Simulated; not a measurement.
Computed results, one entry a study.

```
! title: HfC (model cell, started as wurtzite): relaxing the cell for a phonon run
! method: DFT PBEsol, scalar-relativistic, plane waves, norm-conserving pseudopotentials
! program: unnamed code
! settings of one run: cutoff 1115.67 eV, 12×12×12 k-mesh, Methfessel-Paxton occupations, smearing width 0.2 eV
! cost: 4 runs, 2.9 min in all on 4 threads of Arm Neoverse V1, shared host (the runs of this entry)
! notes: The structure was built from a prototype and need not be the compound’s stable phase. The relaxed cell left the space group of the starting entry, even within 0.1 Å, so it may not be the phase that the entry, or a measurement on it, describes. Spin-orbit coupling is left out, which can matter for the heavy elements here. The starting cell was built on a prototype and not taken from a measurement, so the phase need not exist.
! space group after relaxation (within 0.01 Å): P6_3/mmc
! lattice constant a: 3.818 Å
! lattice constant b: 3.818 Å
! lattice constant c: 4.597 Å
! volume per atom: 14.5 Å³
CELL_PARAMETERS angstrom
3.81831 0.00000 0.00000
-1.90915 3.30675 0.00000
0.00000 0.00000 4.59741
ATOMIC_POSITIONS crystal
Hf 0.33333 0.66667 0.93765
Hf 0.66667 0.33333 0.43765
C 0.33333 0.66667 0.43735
C 0.66667 0.33333 0.93735
```

[Logs are printed without paths, hosts, clocks, repeated set-up lines and the standing remarks that a program may print on its own settings, such as how far it seeks lower states.]

[Hosts, paths, dates, database ids (printed as entryN), source tags and the programs' standing remarks are cut or masked in the printed files.]
